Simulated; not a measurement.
# Simulated STM of Pt(110)-(3x1)-Tl surface alloy

What would an STM show on Pt(110)-(3x1)-Tl surface alloy at several biases?

Calculated with an electronic-structure code; plane-wave DFT, LDA, built-in PAW, in the first sound run; inputs show where later runs differ.

## Step 1: The structure

The cell holds 15 atoms: 14 Pt and 1 Tl. Its edges and angles: a = 3.920 Å, b = 8.316 Å, c = 22.988 Å, α = 90.0°, β = 90.0°, γ = 90.0°. Vacuum lies along c.

## Step 2: Relaxing the slab

The structure is relaxed first, because levels and dipoles at a surface follow the positions of the outer atoms.

Contents of input.yaml:

```yaml
crystal:
  lattice:
    - [3.92, 0.0, 0.0]
    - [0.0, 8.3155757468, 0.0]
    - [0.0, 0.0, 22.9877171645]
  atoms:
    - { symbol: Pt, position: [0.0, 0.0, 0.3697626841] }
    - { symbol: Pt, position: [0.0, 0.33333333, 0.3697626841] }
    - { symbol: Pt, position: [0.0, 0.66666667, 0.3697626841] }
    - { symbol: Pt, position: [0.5, 0.16666667, 0.4300526764] }
    - { symbol: Pt, position: [0.5, 0.5, 0.4300526764] }
    - { symbol: Pt, position: [0.5, 0.83333333, 0.4300526764] }
    - { symbol: Pt, position: [0.0, 0.0, 0.4903426687] }
    - { symbol: Pt, position: [0.0, 0.33333333, 0.4903426687] }
    - { symbol: Pt, position: [0.0, 0.66666667, 0.4903426687] }
    - { symbol: Pt, position: [0.5, 0.16666667, 0.550632661] }
    - { symbol: Pt, position: [0.5, 0.5, 0.550632661] }
    - { symbol: Pt, position: [0.5, 0.83333333, 0.550632661] }
    - { symbol: Pt, position: [0.0, 0.0, 0.6109226533] }
    - { symbol: Pt, position: [0.0, 0.33333333, 0.6109226533] }
    - { symbol: Tl, position: [0.0, 0.66666667, 0.6302373159] }
kpoints:
  mp_grid: { grid: [7, 4, 1] }
hamiltonian:
  xc: lda
scf:
  occupations: { method: fermi_dirac, width: 0.1 }
  convergence: { dr2_threshold: 1.0e-08 }
efield:
  axis: 3
  dipole_correction: true
  ramp_position: 0.97
  ramp_width: 0.06
relax:
  f_tol: 0.015
  max_steps: 90
  constraints: [{ sites: [0, 1, 2, 3, 4, 5] }]
output:
  write_potential: true
  write_density: true
  volumetric_format: npy
```

Launch:

```console
$ dft run input.yaml --threads 4 --pin off --max-ram 6144MiB --backend cpu --events-out ev --progress --plain --runs-dir out
```

Numbers of over 12 decimals in the logs are rounded to 6 here.

The program printed:

```text
Engine: dft, x86_64-unknown-linux-gnu
Pseudopotentials: kind: paw
Pseudopotential: Pt, paw, valence charge 18, recommended cutoff 420 eV (normal), Pt.paw
Pseudopotential: Tl, paw, valence charge 13, recommended cutoff 420 eV (normal), Tl.paw
Functional definition: SPW92
  exchange = slater_x
  correlation = pw_c
Crystal: 15 atoms, lattice volume = 749.332 Å³
Basis set: ecut = 420 eV, 14683 PW (Γ)
Bands: 159, of which v1, the nominal top of the filled ones, is band 133 counted from 1 (132 counted from 0)
Symmetry: 4 space group operations
Space group: Pmm2 (ITA 25), of the structure as read, at distance tolerance 9.1e-5 Å
k-points: 12 of 28
Non-local potential: Pt, projectors of the file, l = 0: 3, l = 1: 2, l = 2: 2, l = 3: 1
Non-local potential: Tl, projectors of the file, l = 0: 2, l = 1: 2, l = 2: 2, l = 3: 1
PAW form: soft (Blöchl's): semilocal exchange-correlation on the pseudo side does not see the compensation charge
PAW frozen core: Pt, regenerated for the run's functional, and the local potential with it (the file was generated under x = pbe(κ = 0.804, μ = 0.219515), c = pbe(β = 0.066725))
PAW frozen core: Tl, regenerated for the run's functional, and the local potential with it (the file was generated under x = pbe(κ = 0.804, μ = 0.219515), c = pbe(β = 0.066725))
PAW one-centre angular grid: Pt, 590 points (default); XC on 64 Gauss nodes
PAW one-centre angular grid: Tl, 590 points (default); XC on 64 Gauss nodes
Initial density: superposition of atomic densities (neutral atoms: chi_scale 0, normalization atom), corrected by the library's trained network
Initial wavefunctions: pseudopotential atomic-orbital guess
Functional: x = slater, c = lda
SCF iter   1: F=—  HF=-182567.908231 eV  |F-HF|=—  |Δ(HF+E_count)|=         —  Δρ=8.86e-3  dr2=3.75e0  ethr=1.77e-3  p=0.077 e·Å  D=1.85e-2 V/Å  ΔV_dip=-0.43 eV  dr2_dipole=6.31e-1  V_vac-E_F(+/−)=4.89/5.31 eV  ⟨swp⟩=7.3  Hψ=7961  notcnv=0  defer=51
efield: sawtooth ramp at fractional position 0.9700 (set: `efield.ramp_position`, or a place that a band, a saddle search or an elastic batch's reference lends), width 0.0600; the density the first Hamiltonian is built on has a dipole p = 0.077 e·Å; the dipole correction subtracts the counter field D = 1.85e-2 V/Å, which shifts the + side's vacuum level by -0.43 eV against the − side's; the planar-averaged density in the ramp window peaks in size at 6.1e-6 e/Å³
preconditioner: auto → LDOS  [metal: Δε(μ)=0.011 eV  Ē_g=7.271 eV  σ=0.100 eV  W_gap=0.03  n_scr=168 (ndim 8)  ℏωp=16.8 eV  f_vac=0.616  D(μ)=24.10/eV (n_scr^D=188)  β→1.0]
SCF iter   2: F=—  HF=-182567.797700 eV  |F-HF|=—  |Δ(HF+E_count)|=   1.11e-1  Δρ=4.70e-3  dr2=2.24e-1  ethr=1.42e-3  p=0.108 e·Å  D=2.62e-2 V/Å  ΔV_dip=-0.60 eV  dr2_dipole=7.19e-3  V_vac-E_F(+/−)=5.13/5.73 eV  ⟨swp⟩=2.0  Hψ=2318  notcnv=0  defer=125
SCF iter   3: F=—  HF=-182567.781579 eV  |F-HF|=—  |Δ(HF+E_count)|=   1.61e-2  Δρ=2.38e-3  dr2=1.57e-1  ethr=8.43e-5  p=0.105 e·Å  D=2.53e-2 V/Å  ΔV_dip=-0.58 eV  dr2_dipole=6.19e-3  V_vac-E_F(+/−)=5.06/5.64 eV  ⟨swp⟩=2.8  Hψ=4013  notcnv=0  defer=126
SCF iter   4: F=—  HF=-182567.765177 eV  |F-HF|=—  |Δ(HF+E_count)|=   1.64e-2  Δρ=8.12e-4  dr2=9.50e-3  ethr=5.92e-5  p=0.111 e·Å  D=2.69e-2 V/Å  ΔV_dip=-0.62 eV  dr2_dipole=3.20e-5  V_vac-E_F(+/−)=5.11/5.73 eV  ⟨swp⟩=2.0  Hψ=2501  notcnv=0  defer=126
SCF iter   5: F=—  HF=-182567.765038 eV  |F-HF|=—  |Δ(HF+E_count)|=   1.38e-4  Δρ=3.65e-4  dr2=3.43e-3  ethr=3.59e-6  p=0.111 e·Å  D=2.69e-2 V/Å  ΔV_dip=-0.62 eV  dr2_dipole=7.98e-5  V_vac-E_F(+/−)=5.11/5.73 eV  ⟨swp⟩=2.2  Hψ=2592  notcnv=0  defer=126
SCF iter   6: F=—  HF=-182567.765007 eV  |F-HF|=—  |Δ(HF+E_count)|=   3.11e-5  Δρ=1.49e-4  dr2=4.50e-4  ethr=1.29e-6  p=0.112 e·Å  D=2.69e-2 V/Å  ΔV_dip=-0.62 eV  dr2_dipole=7.09e-6  V_vac-E_F(+/−)=5.12/5.74 eV  ⟨swp⟩=1.0  Hψ=1782  notcnv=0  defer=126
SCF iter   7: F=—  HF=-182567.765023 eV  |F-HF|=—  |Δ(HF+E_count)|=   1.60e-5  Δρ=5.44e-5  dr2=5.05e-5  ethr=1.70e-7  p=0.111 e·Å  D=2.69e-2 V/Å  ΔV_dip=-0.62 eV  dr2_dipole=2.11e-7  V_vac-E_F(+/−)=5.12/5.74 eV  ⟨swp⟩=2.2  Hψ=2419  notcnv=0  defer=126
SCF iter   8: F=—  HF=-182567.765013 eV  |F-HF|=—  |Δ(HF+E_count)|=   1.01e-5  Δρ=2.55e-5  dr2=1.06e-5  ethr=1.91e-8  p=0.111 e·Å  D=2.69e-2 V/Å  ΔV_dip=-0.62 eV  dr2_dipole=1.34e-8  V_vac-E_F(+/−)=5.12/5.74 eV  ⟨swp⟩=2.0  Hψ=2636  notcnv=0  defer=126
SCF iter   9: F=—  HF=-182567.763941 eV  |F-HF|=—  |Δ(HF+E_count)|=   1.07e-3  Δρ=1.15e-5  dr2=2.53e-6  ethr=4.00e-9  p=0.111 e·Å  D=2.69e-2 V/Å  ΔV_dip=-0.62 eV  dr2_dipole=2.93e-8  V_vac-E_F(+/−)=5.12/5.74 eV  ⟨swp⟩=2.0  Hψ=2815  notcnv=0  defer=125
SCF iter  10: F=—  HF=-182567.763941 eV  |F-HF|=—  |Δ(HF+E_count)|=   4.55e-7  Δρ=4.27e-6  dr2=2.84e-7  ethr=9.55e-10  p=0.111 e·Å  D=2.69e-2 V/Å  ΔV_dip=-0.62 eV  dr2_dipole=2.25e-9  V_vac-E_F(+/−)=5.12/5.74 eV  ⟨swp⟩=2.0  Hψ=2726  notcnv=0  defer=125
SCF iter  11: F=—  HF=-182567.763942 eV  |F-HF|=—  |Δ(HF+E_count)|=   2.27e-7  Δρ=1.71e-6  dr2=5.76e-8  ethr=1.07e-10  p=0.111 e·Å  D=2.69e-2 V/Å  ΔV_dip=-0.62 eV  dr2_dipole=3.03e-9  V_vac-E_F(+/−)=5.12/5.74 eV  ⟨swp⟩=2.1  Hψ=2733  notcnv=0  defer=125
SCF iter  12: F=—  HF=-182567.763942 eV  |F-HF|=—  |Δ(HF+E_count)|=   5.91e-8  Δρ=8.05e-7  dr2=1.40e-8  ethr=2.17e-11  p=0.111 e·Å  D=2.69e-2 V/Å  ΔV_dip=-0.62 eV  dr2_dipole=1.52e-9  V_vac-E_F(+/−)=5.12/5.74 eV  ⟨swp⟩=2.1  Hψ=2604  notcnv=0  defer=125
SCF iter  13: F=-182567.763942 eV  HF=-182567.763942 eV  |F-HF|=0.00e0  |Δ(HF+E_count)|=   2.01e-8  Δρ=3.28e-7  dr2=2.80e-9  ethr=3.77e-12  p=0.111 e·Å  D=2.69e-2 V/Å  ΔV_dip=-0.62 eV  dr2_dipole=1.33e-10  V_vac-E_F(+/−)=5.12/5.74 eV  ⟨swp⟩=9.0  Hψ=11767  notcnv=0
SCF 1 converged in 13 iterations: F = -182567.763942 eV  dr2 = 2.80e-9
  greatest PAW one-centre occupation: 1.000 electrons in one spin orbital (limit 2), on the Pt atom at site 7 (counted from 0), in its partial waves of l = 0
relax step   1: F+E_penalty+E_count = -182567.76394179 eV  Δ(F+E_penalty+E_count) = +0.000e0 eV  max|allowed force component| = 1.308e0 eV/Å  Δτ_max = 0.0000 Å  (13 SCF iters, accepted)
Initial density: handed on by an earlier stage of this run
Initial wavefunctions: those handed on with the density
iter 1 solved again at ethr=1.55e-3 eV; its pass at ethr=3.10e-3 eV (dr2=4.11e0 eV) is discarded
SCF iter   1: F=—  HF=-182568.278149 eV  |F-HF|=—  |Δ(HF+E_count)|=         —  Δρ=1.23e-2  dr2=3.59e0  ethr=1.55e-3  p=0.111 e·Å  D=2.69e-2 V/Å  ΔV_dip=-0.62 eV  dr2_dipole=6.68e-1  V_vac-E_F(+/−)=5.08/5.69 eV  ⟨swp⟩=1.0  Hψ=6421  notcnv=0  defer=122
[...]
SCF 3 converged in 11 iterations: F = -182568.159018 eV  dr2 = 2.84e-9
relax step   3: F+E_penalty+E_count = -182568.15901775 eV  Δ(F+E_penalty+E_count) = -4.321e-2 eV  max|allowed force component| = 7.421e-2 eV/Å  Δτ_max = 0.0698 Å  (11 SCF iters, accepted)
[...]
relax step   4: F+E_penalty+E_count = -182568.16148227 eV  Δ(F+E_penalty+E_count) = -2.465e-3 eV  max|allowed force component| = 1.642e-2 eV/Å  Δτ_max = 0.0267 Å  (10 SCF iters, accepted)
SCF iter   1: F=—  HF=-182568.162706 eV  |F-HF|=—  |Δ(HF+E_count)|=         —  Δρ=1.62e-4  dr2=2.58e-4  ethr=1.91e-7  p=0.102 e·Å  D=2.47e-2 V/Å  ΔV_dip=-0.57 eV  dr2_dipole=5.57e-5  V_vac-E_F(+/−)=5.08/5.65 eV  ⟨swp⟩=3.2  Hψ=4201  notcnv=0  defer=128
efield: sawtooth ramp at fractional position 0.9700 (set: `efield.ramp_position`, or a place that a band, a saddle search or an elastic batch's reference lends), width 0.0600; the density the first Hamiltonian is built on has a dipole p = 0.102 e·Å; the dipole correction subtracts the counter field D = 2.47e-2 V/Å, which shifts the + side's vacuum level by -0.57 eV against the − side's; the planar-averaged density in the ramp window peaks in size at 1.7e-6 e/Å³
preconditioner: auto → LDOS  [metal: Δε(μ)=0.021 eV  Ē_g=7.474 eV  σ=0.100 eV  W_gap=0.05  n_scr=168 (ndim 8)  ℏωp=16.8 eV  f_vac=0.622  D(μ)=23.05/eV (n_scr^D=184)  β→1.0]
SCF iter   2: F=—  HF=-182568.162672 eV  |F-HF|=—  |Δ(HF+E_count)|=   3.35e-5  Δρ=4.58e-5  dr2=3.03e-5  ethr=9.75e-8  p=0.103 e·Å  D=2.48e-2 V/Å  ΔV_dip=-0.57 eV  dr2_dipole=3.65e-6  V_vac-E_F(+/−)=5.08/5.65 eV  ⟨swp⟩=2.0  Hψ=2944  notcnv=0  defer=128
SCF iter   3: F=—  HF=-182568.162681 eV  |F-HF|=—  |Δ(HF+E_count)|=   8.68e-6  Δρ=3.14e-5  dr2=1.43e-5  ethr=1.14e-8  p=0.103 e·Å  D=2.48e-2 V/Å  ΔV_dip=-0.57 eV  dr2_dipole=6.09e-8  V_vac-E_F(+/−)=5.08/5.65 eV  ⟨swp⟩=2.3  Hψ=3183  notcnv=0  defer=128
SCF iter   4: F=—  HF=-182568.161570 eV  |F-HF|=—  |Δ(HF+E_count)|=   1.11e-3  Δρ=6.61e-6  dr2=7.87e-7  ethr=5.39e-9  p=0.103 e·Å  D=2.48e-2 V/Å  ΔV_dip=-0.57 eV  dr2_dipole=3.49e-8  V_vac-E_F(+/−)=5.08/5.65 eV  ⟨swp⟩=2.4  Hψ=3067  notcnv=0  defer=128
SCF iter   5: F=—  HF=-182568.161570 eV  |F-HF|=—  |Δ(HF+E_count)|=   4.17e-7  Δρ=3.22e-6  dr2=1.48e-7  ethr=2.97e-10  p=0.103 e·Å  D=2.48e-2 V/Å  ΔV_dip=-0.57 eV  dr2_dipole=5.41e-9  V_vac-E_F(+/−)=5.08/5.65 eV  ⟨swp⟩=2.8  Hψ=3311  notcnv=0  defer=128
SCF iter   6: F=—  HF=-182568.161571 eV  |F-HF|=—  |Δ(HF+E_count)|=   2.01e-7  Δρ=1.13e-6  dr2=2.50e-8  ethr=5.60e-11  p=0.103 e·Å  D=2.48e-2 V/Å  ΔV_dip=-0.57 eV  dr2_dipole=9.13e-12  V_vac-E_F(+/−)=5.08/5.65 eV  ⟨swp⟩=2.3  Hψ=2473  notcnv=0  defer=128
SCF iter   7: F=-182568.161571 eV  HF=-182568.161571 eV  |F-HF|=2.91e-10  |Δ(HF+E_count)|=   2.03e-8  Δρ=4.61e-7  dr2=4.43e-9  ethr=3.77e-12  p=0.103 e·Å  D=2.48e-2 V/Å  ΔV_dip=-0.57 eV  dr2_dipole=5.06e-11  V_vac-E_F(+/−)=5.08/5.65 eV  ⟨swp⟩=9.0  Hψ=12542  notcnv=0
SCF 5 converged in 7 iterations: F = -182568.161571 eV  dr2 = 4.43e-9
relax step   5: F+E_penalty+E_count = -182568.16157069 eV  Δ(F+E_penalty+E_count) = -8.843e-5 eV  max|allowed force component| = 4.500e-3 eV/Å  Δτ_max = 0.0025 Å  (7 SCF iters, accepted)
NSCF: frozen V_eff on 12 k-points
the band table was solved once a step of the walk had ended and its energy, with any forces and stress, was formed, with the checks that follow a solve (8956 applications of the Hamiltonian). They found nothing against the state; the energy, forces and stress were not computed again (output.eigenvalues in the input reference)
WARN: The output density's exchange-correlation potential varies sharply where the density is thin. Do not read a vacuum level from v_tot or v_xc, or from such a field of the output density. On a cell that repeats whose density bears no net charge and no dipole along the vacuum's axis use v_es (v_loc + v_h of the components); under efield.dipole_correction with no amplitude use v_es + v_field, which holds any externa [...]
SCF converged after 7 iterations
Free energy (F): -182568.161571 eV
Harris-Foulkes:  -182568.161571 eV  (|F-HF|=2.91e-10)
Internal energy: -182567.411116 eV  (E = F + TS)
E sigma→0 (E₀):  -182567.786343 eV
Entropy (-TS):   -0.750454 eV (-50.030 meV/atom)
Fermi energy:    3.148724 eV
Dipole field:    D = 0.024793 V/Å  (p = 0.102670 e·Å, saw-weighted, corrected)
Work function:   Φ+ = 5.0802 eV   Φ− = 5.6501 eV
Levels:          The Fermi level and band energies are counted from a zero that moves with the ramp; work functions are not
--- Per-component energies (eV) ---
  E_band       = -6892.389186
  E_kinetic    = 9263.025238
  E_local      = -393393.901569  (includes V_loc(G=0)·N_el)
  E_nonlocal   = 3226.086172
  E_hartree    = 191392.919365
  E_xc         = -3860.522983
  E_vxc        = -4363.520255  (∫ρ·V_xc dr)
  E_paw        = -138360.600552  (= ΣΔE_a)
  E_vpaw       = -4411.835343  (= ΣTr[D̂ρ^β])
  E_aug_tail   = 0.002457  (compensation charges beyond the density's cutoff)
  E_efield     = 0.001273  (sawtooth field / dipole correction)
  E_vefield    = 1.932349  (∫n·V_field dr)
  E_ewald      = 149159.226872
  E_core_change = 6.352612  (= ΣΔE_core)
  E_smearing   = -0.750454  (= −TS)
  E_closure    = -0.000000  (closes the sum)
  Σ components = -182568.161571   (vs F -182568.161571, Δ=0.00e0)
--- Forces (eV/Å), atoms counted from 1 ---
  atom   1  Pt     0.00000000    -0.05966005     1.11811533
  atom   2  Pt     0.00000000     0.05966005     1.11811533
  atom   3  Pt     0.00000000     0.00000000     1.05326194
  atom   4  Pt     0.00000000     0.00000000    -1.27298708
  atom   5  Pt     0.00000000     0.38147873    -1.00649263
  atom   6  Pt     0.00000000    -0.38147873    -1.00649263
  atom   7  Pt     0.00000000    -0.00079991     0.00065411
  atom   8  Pt     0.00000000     0.00079991     0.00065411
  atom   9  Pt     0.00000000     0.00000000    -0.00298748
  atom  10  Pt     0.00000000     0.00000000    -0.00188286
  atom  11  Pt     0.00000000    -0.00407148    -0.00249089
  atom  12  Pt     0.00000000     0.00407148    -0.00249089
  atom  13  Pt     0.00000000    -0.00261264     0.00043088
  atom  14  Pt     0.00000000     0.00261264     0.00043088
  atom  15  Tl     0.00000000     0.00000000     0.00449975
  max |Σ_I F_I| component: 3.38e-4 eV/Å
--- Band table (eV; the first three rows and the last of 12) ---
  k-point 0: bands = [... 129 lower, 2.8439, 2.8935, 2.9639, 3.1293, 3.3147, 3.3965, 3.4154, 3.6144, ... 22 higher]
  k-point 1: bands = [... 129 lower, 2.9827, 3.0608, 3.1723, 3.2764, 3.3126, 3.4600, 3.5496, 3.6460, ... 22 higher]
  k-point 2: bands = [... 129 lower, 2.9786, 3.0215, 3.2126, 3.2127, 3.2236, 3.3382, 3.6857, 3.7092, ... 22 higher]
  k-point 11: bands = [... 129 lower, 3.0064, 3.0443, 3.1159, 3.2002, 3.4259, 3.4336, 3.5956, 3.8288, ... 22 higher]
--- Relaxed structure (5 steps of the walk, 5 accepted, 0 SCFs on fresh bases) ---
  F+E_penalty+E_count = -182568.16157069 eV   max|allowed force component| = 4.500e-3 eV/Å
  atoms:
    - { symbol: Pt, position: [0.0, 1.6666666713405221e-9, 0.369763] }
    - { symbol: Pt, position: [0.0, 0.333333, 0.369763] }
    - { symbol: Pt, position: [0.0, 0.666667, 0.369763] }
    - { symbol: Pt, position: [0.5, 0.166667, 0.430053] }
    - { symbol: Pt, position: [0.5, 0.500000, 0.430053] }
    - { symbol: Pt, position: [0.5, 0.833333, 0.430053] }
    - { symbol: Pt, position: [0, 0.000753868, 0.486143] }
    - { symbol: Pt, position: [0, 0.332579, 0.486143] }
    - { symbol: Pt, position: [0.0, 0.666667, 0.491577] }
    - { symbol: Pt, position: [0.5, 0.166667, 0.552565] }
    - { symbol: Pt, position: [0.5, 0.503181, 0.551580] }
    - { symbol: Pt, position: [0.5, 0.830153, 0.551580] }
    - { symbol: Pt, position: [0, -0.00201077, 0.600802] }
    - { symbol: Pt, position: [0, 0.335344, 0.600802] }
    - { symbol: Tl, position: [0.0, 0.666667, 0.626347] }
```

The job ended after 2.6 min (4 threads of AMD EPYC 7R13 (Zen 3), shared host; peak memory 2.8 GiB; 10 min of CPU time).

Step by step:

```
step  energy less that of the first step (eV)  largest force component (eV/Å)
   1                                   0.0000                          1.3077
   2                                  -0.3519                          0.6668
   3                                  -0.3951                          0.0742
   4                                  -0.3975                          0.0164
   5                                  -0.3976                          0.0045
```

Forces are held to the 4 operations that the run works with; a distortion that breaks them can't arise in this run.

The atoms that moved most (Å):

```
atom     dx      dy      dz  length
Pt14  0.000   0.017  -0.233   0.233
Pt13  0.000  -0.017  -0.233   0.233
 Pt7  0.000   0.006  -0.097   0.097
 Pt8  0.000  -0.006  -0.097   0.097
Tl15  0.000   0.000  -0.089   0.089
Pt10  0.000   0.000   0.044   0.044
Pt11  0.000   0.026   0.022   0.034
Pt12  0.000  -0.026   0.022   0.034
```

The relaxed structure:

```cif
data_structure
_symmetry_space_group_name_H-M 'P 1'
_symmetry_Int_Tables_number 1
_cell_length_a 3.9200
_cell_length_b 8.3156
_cell_length_c 22.9877
_cell_angle_alpha 90.000
_cell_angle_beta 90.000
_cell_angle_gamma 90.000
_cell_volume 749.33
loop_
_atom_site_label
_atom_site_type_symbol
_atom_site_fract_x
_atom_site_fract_y
_atom_site_fract_z
_atom_site_occupancy
Pt1 Pt 0.00000 0.00000 0.36976 1
Pt2 Pt 0.00000 0.33333 0.36976 1
Pt3 Pt 0.00000 0.66667 0.36976 1
Pt4 Pt 0.50000 0.16667 0.43005 1
Pt5 Pt 0.50000 0.50000 0.43005 1
Pt6 Pt 0.50000 0.83333 0.43005 1
Pt7 Pt 0.00000 0.00075 0.48614 1
Pt8 Pt 0.00000 0.33258 0.48614 1
Pt9 Pt 0.00000 0.66667 0.49158 1
Pt10 Pt 0.50000 0.16667 0.55257 1
Pt11 Pt 0.50000 0.50318 0.55158 1
Pt12 Pt 0.50000 0.83015 0.55158 1
Pt13 Pt 0.00000 0.99799 0.60080 1
Pt14 Pt 0.00000 0.33534 0.60080 1
Tl15 Tl 0.00000 0.66667 0.62635 1
```

This step gave:

```
energy at zero smearing        : -182567.7863 eV
work function, upper face      : 5.080 eV
work function, lower face      : 5.650 eV
dipole along the normal        : 0.1027 e·Å
step between the vacuum levels : -0.5699 eV
```

The relaxation took 5 steps and lowered the energy by 0.40 eV; the largest force on the free atoms ends at 0.0045 eV/Å.

The work function of the upper face is 5.08 eV.

[end of part 1 of 3]

[Logs are printed without paths, hosts, clocks, repeated set-up lines and the standing remarks that a program may print on its own settings, such as how far it seeks lower states.]

[Hosts, paths, dates, database ids (printed as entryN), source tags and the programs' standing remarks are cut or masked in the printed files.]
